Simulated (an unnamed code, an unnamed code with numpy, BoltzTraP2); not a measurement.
# Band extrema and thermoelectric coefficients of LiAgH2 (invented, CuAu-ordered zincblende type), part 2 of 3

Aim: where do the bands of LiAgH2 (invented, CuAu-ordered zincblende type) have their extrema, how heavy are electrons and holes, and what Seebeck coefficient follows?

unnamed code; DFT LDA, scalar-relativistic, plane waves, PAW.

So far. Step 6 (Band mesh and path): The path shows an indirect gap of 0.74 eV (valence top between M and Γ, conduction bottom at R). The least direct gap is 2.59 eV. Step 9 (Curvature at the band edges): The refined gap is 0.730 eV, 98 meV under the value on the ground-state mesh, which misses an extremum.

## (10) Transport from the interpolated bands

The bands are interpolated by star functions and summed on a fine mesh. With rigid bands and one relaxation time τ, the Seebeck coefficient is free of τ and the conductivities scale with it.

This step: DFT LDA, scalar-relativistic, plane waves, PAW (unnamed code with numpy post-processing).

This step gave:

* hole density-of-states mass at 300 K: 2 m_e, all valleys
* electron density-of-states mass at 300 K: 0.733 m_e, all valleys; rough where light
* gap used: 0.7303 eV

Rigid bands, constant relaxation time; rows that the mesh does not resolve are left out; y agrees with x. Transport, by row, the first 40 of 47 rows:

```
T (K)  doping (cm^-3, + holes)  mu - E_VBM (eV)  S x (uV/K)  S z (uV/K)  sigma/tau x (1/(Ω m s))  sigma/tau z (1/(Ω m s))  kappa_e/tau x (W/(m K s))  kappa_e/tau z (W/(m K s))  S² sigma/tau x (W/(m K² s))  S² sigma/tau z (W/(m K² s))  R_H, B along z (cm³/C)  Lorenz number (1e-8 V²/K²)  conductivity mass (m_e)  minority/majority carriers  mean S with tau ~ 1/DOS (uV/K)
  300                 -1.00e21            1.216       -15.2       -21.9                  9.12e19                  5.47e19                    6.64e14                    3.95e14                      2.11e10                      2.62e10                -0.00274                        2.42                    0.357                    2.70e-22                              -9
  300                 -3.00e20           0.9491       -47.4       -48.5                  3.09e19                  1.71e19                    2.10e14                    1.20e14                      6.96e10                      4.01e10                -0.00757                        2.28                    0.321                    2.70e-17                           -31.1
  300                 -1.00e20           0.8314       -93.8       -95.8                  1.07e19                  5.74e18                    6.91e13                    3.73e13                      9.39e10                      5.27e10                 -0.0212                        2.16                    0.312                    7.70e-15                           -67.2
  300                 -1.00e19           0.7243      -257.2      -259.3                  1.10e18                  5.76e17                    6.18e12                    3.30e12                      7.27e10                      3.88e10                    -0.2                        1.88                    0.305                    4.80e-12                          -215.3
  300                 -3.00e18           0.6892      -357.7      -359.6                  3.31e17                  1.73e17                    1.82e12                    9.74e11                      4.23e10                      2.24e10                  -0.663                        1.85                    0.304                    6.30e-11                            -313
  300                 -1.00e18           0.6596      -451.4      -453.3                  1.10e17                  5.77e16                    6.05e11                    3.23e11                      2.25e10                      1.19e10                   -1.99                        1.84                    0.304                    5.90e-10                          -405.8
  300                 -1.00e17           0.5996      -649.4      -651.3                  1.10e16                  5.77e15                    6.03e10                    3.22e10                       4.65e9                       2.45e9                   -19.8                        1.83                    0.304                     6.00e-8                          -603.4
  300                  1.00e17           0.1698       797.1       797.3                  4.77e15                  2.08e15                    2.86e10                    1.25e10                       3.03e9                       1.32e9                      56                           2                    0.728                     6.00e-8                             746
  300                  1.00e18           0.1102       598.8         599                  4.77e16                  2.08e16                    2.86e11                    1.25e11                      1.71e10                       7.45e9                     5.6                           2                    0.728                    6.00e-10                           547.8
  300                  3.00e18           0.0815       504.3       504.5                  1.43e17                  6.23e16                    8.60e11                    3.77e11                      3.64e10                      1.59e10                    1.86                        2.01                    0.728                    6.60e-11                           453.4
  300                  1.00e19           0.0496       401.3       401.5                  4.77e17                  2.08e17                    2.88e12                    1.26e12                      7.69e10                      3.35e10                   0.559                        2.01                    0.727                    5.80e-12                           350.9
  300                  3.00e19            0.019       308.7         309                  1.44e18                  6.24e17                    8.74e12                    3.83e12                      1.37e11                      5.96e10                   0.186                        2.03                    0.726                    5.90e-13                           259.5
  300                  1.00e20          -0.0199       212.1       212.5                  4.81e18                  2.09e18                    3.03e13                    1.33e13                      2.16e11                      9.45e10                  0.0556                         2.1                    0.722                    3.90e-14                             166
  300                  3.00e20           -0.069       135.6       136.3                  1.47e19                  6.39e18                    9.84e13                    4.32e13                      2.69e11                      1.19e11                  0.0184                        2.24                     0.71                    2.00e-15                            93.9
  300                  1.00e21          -0.1593        80.6        81.3                  5.08e19                  2.23e19                    3.72e14                    1.65e14                      3.30e11                      1.48e11                 0.00543                        2.44                    0.682                    1.80e-17                            35.4
  600                 -1.00e21            1.212         -40       -43.7                  9.07e19                  5.44e19                    1.28e15                    7.69e14                      1.45e11                      1.04e11                -0.00276                        2.35                    0.358                    1.50e-11                             -23
  600                 -3.00e20           0.9403       -88.2       -92.1                  3.03e19                  1.70e19                    3.88e14                    2.21e14                      2.35e11                      1.44e11                -0.00783                        2.14                    0.327                     9.50e-9                           -62.2
  600                 -1.00e20           0.8112      -157.6      -161.6                  1.05e19                  5.72e18                    1.22e14                    6.83e13                      2.61e11                      1.49e11                 -0.0219                        1.95                    0.317                     3.50e-7                          -123.1
  600                 -3.00e19           0.7217      -250.8      -254.7                  3.19e18                  1.72e18                    3.53e13                    1.96e13                      2.01e11                      1.12e11                  -0.071                        1.85                    0.313                     6.50e-6                          -210.6
  600                 -1.00e19           0.6569      -342.1        -346                  1.07e18                  5.74e17                    1.16e13                    6.44e12                      1.25e11                      6.87e10                  -0.211                        1.83                    0.312                     6.90e-5                          -299.9
  600                 -3.00e18           0.5918      -444.1        -448                  3.22e17                  1.72e17                    3.66e12                    2.00e12                      6.34e10                      3.46e10                    -0.7                         1.9                    0.311                     8.00e-4                          -401.4
  600                 -1.00e18           0.5345      -532.9      -537.7                  1.08e17                  5.80e16                    1.76e12                    9.08e11                      3.08e10                      1.68e10                   -2.06                        2.69                     0.31                      0.0073                          -494.2
  600                 -1.00e17           0.4356      -482.1      -520.6                  1.85e16                  9.66e15                    3.74e12                    1.71e12                       4.30e9                       2.62e9                   -8.64                        32.9                        -                        0.33                          -620.5
  600                  1.00e17           0.3785       170.8        88.7                  1.27e16                  6.08e15                    5.30e12                    2.62e12                       3.70e8                     47900000                    4.91                        70.1                        -                        0.33                          -461.7
  600                  1.00e18           0.2798       678.7       675.6                  5.04e16                  2.22e16                    1.95e12                    9.96e11                      2.32e10                      1.01e10                    5.19                        6.63                    0.692                      0.0073                             502
  600                  3.00e18           0.2232       607.8       609.7                  1.48e17                  6.51e16                    2.37e12                    1.12e12                      5.48e10                      2.42e10                    1.81                         2.7                    0.702                     8.20e-4                           526.8
  600                  1.00e19           0.1605       507.1       509.7                  4.93e17                  2.16e17                    6.57e12                    3.00e12                      1.27e11                      5.62e10                   0.546                        2.24                    0.703                     7.30e-5                           438.5
  600                  3.00e19           0.1023       413.6       416.2                  1.48e18                  6.50e17                    1.94e13                    8.84e12                      2.53e11                      1.13e11                   0.182                         2.2                    0.702                     7.90e-6                           346.2
  600                  1.00e20           0.0351         313       315.8                  4.95e18                  2.18e18                    6.51e13                    2.97e13                      4.85e11                      2.17e11                  0.0545                        2.21                      0.7                     6.50e-7                           246.2
  600                  3.00e20          -0.0352       226.7       229.8                  1.50e19                  6.59e18                    1.99e14                    9.12e13                      7.69e11                      3.48e11                  0.0181                        2.23                    0.694                     5.50e-8                           160.8
  600                  1.00e21          -0.1376       146.8         151                  5.07e19                  2.26e19                    6.75e14                    3.13e14                      1.09e12                      5.15e11                 0.00534                        2.24                    0.682                     2.30e-9                            84.8
  900                 -1.00e21            1.204       -59.7       -64.7                  8.98e19                  5.42e19                    1.81e15                    1.11e15                      3.20e11                      2.27e11                -0.00279                        2.25                    0.362                     8.40e-8                           -35.8
  900                 -3.00e20            0.924      -122.7      -127.9                  2.97e19                  1.69e19                    5.36e14                    3.12e14                      4.47e11                      2.76e11                -0.00805                        2.02                    0.332                     1.00e-5                           -90.7
  900                 -1.00e20           0.7775      -201.6      -206.9                  1.02e19                  5.68e18                    1.73e14                    9.90e13                      4.16e11                      2.43e11                 -0.0228                        1.89                    0.323                     2.00e-4                          -163.7
  900                 -3.00e19           0.6618      -297.3      -302.9                  3.12e18                  1.72e18                    5.70e13                    3.18e13                      2.76e11                      1.57e11                 -0.0738                        2.03                    0.319                       0.003                          -257.7
  900                 -1.00e19           0.5721      -373.1      -381.2                  1.08e18                  5.92e17                    3.78e13                    1.92e13                      1.51e11                      8.61e10                  -0.207                        3.81                    0.315                       0.028                          -345.3
  900                 -3.00e18           0.4928      -359.3      -383.1                  4.36e17                  2.35e17                    5.92e13                    2.81e13                      5.63e10                      3.44e10                  -0.425                        14.7                        -                        0.21                          -415.6
  900                 -1.00e18           0.4541      -247.6      -290.9                  3.08e17                  1.62e17                    7.93e13                    3.79e13                      1.89e10                      1.37e10                  -0.405                        28.1                        -                        0.57                          -430.6
  900                 -1.00e17           0.4344        -147      -201.2                  2.73e17                  1.41e17                    8.84e13                    4.29e13                       5.90e9                       5.70e9                  -0.282                        35.5                        -                        0.94                          -425.2
  900                  1.00e17             0.43      -120.5      -176.8                  2.68e17                  1.38e17                    9.00e13                    4.39e13                       3.89e9                       4.30e9                  -0.242                          37                        -                        0.94                          -422.1
```

Mean of the diagonal. Seebeck coefficient against p-type doping:

```csv
p-type doping (cm^-3),300 K (μV/K),600 K (μV/K),900 K (μV/K)
1.0e17,797,143,-139
1.0e18,599,678,-11.8
3.0e18,504,608,247
1.0e19,401,508,493
3.0e19,309,414,469
1.0e20,212,314,376
3.0e20,136,228,286
1.0e21,80.8,148,195
```

The density of states by energy, zero at the valence-band maximum; read off at these points:

| energy (eV) | density of states (states/eV/cell) |
| --- | --- |
| -1.4 | 1.25 |
| -1.2 | 1.16 |
| -1.0 | 1.15 |
| -0.8 | 1.15 |
| -0.6 | 1.12 |
| -0.4 | 0.952 |
| -0.2 | 0.473 |
| 0.0 | 0.018 |
| 0.2 | 0 |
| 0.4 | 0 |
| 0.6 | 0 |
| 0.8 | 0.037 |
| 1.0 | 0.089 |
| 1.2 | 0.130 |
| 1.4 | 0.139 |
| 1.6 | 0.221 |
| 1.8 | 0.235 |
| 2.0 | 0.238 |
| 2.2 | 0.321 |

The hot, lightly doped rows show conduction by both carriers. Its onset is set by the gap, which a semilocal level does not get right.

Settings: bands on 18×18×14 points, 2722 star functions (5 a point), sums on 105×105×72; no shift of the gap.

The thermal density-of-states mass of electrons, 0.73 mₑ, agrees with 0.74 mₑ from the curvature and the valley count.

Measured cost of this study's runs, whether or not they are used above (unnamed code, LDA, LiAgH2, 4 atoms, cutoff 420 eV), all on 2 threads of Arm Neoverse V2, shared host:

| run | k-mesh | dense mesh | runs | wall time |
| --- | --- | --- | --- | --- |
| SCF | 6×6×4 | – | 1 | 0.99 s |
| cell relaxation | 10×10×6 | – | 3 | 4.7 to 17 s each |
| SCF, dense-mesh levels and bands, from a saved state | 10×10×6 | 18×18×14 | 1 | 13 s |
| SCF and states at listed k-points, from a saved state | 10×10×6 | – | 3 | 3.1 to 5.8 s each |

(Part 2 of 3 ends here.)

[Launcher and loader lines and one remark on files are left out of these logs.]

[Logs are printed without paths, hosts, clocks, repeated set-up lines and the standing remarks that a program may print on its own settings, such as how far it seeks lower states.]

[Hosts, paths, dates, database ids (printed as entryN), source tags and the programs' standing remarks are cut or masked in the printed files.]
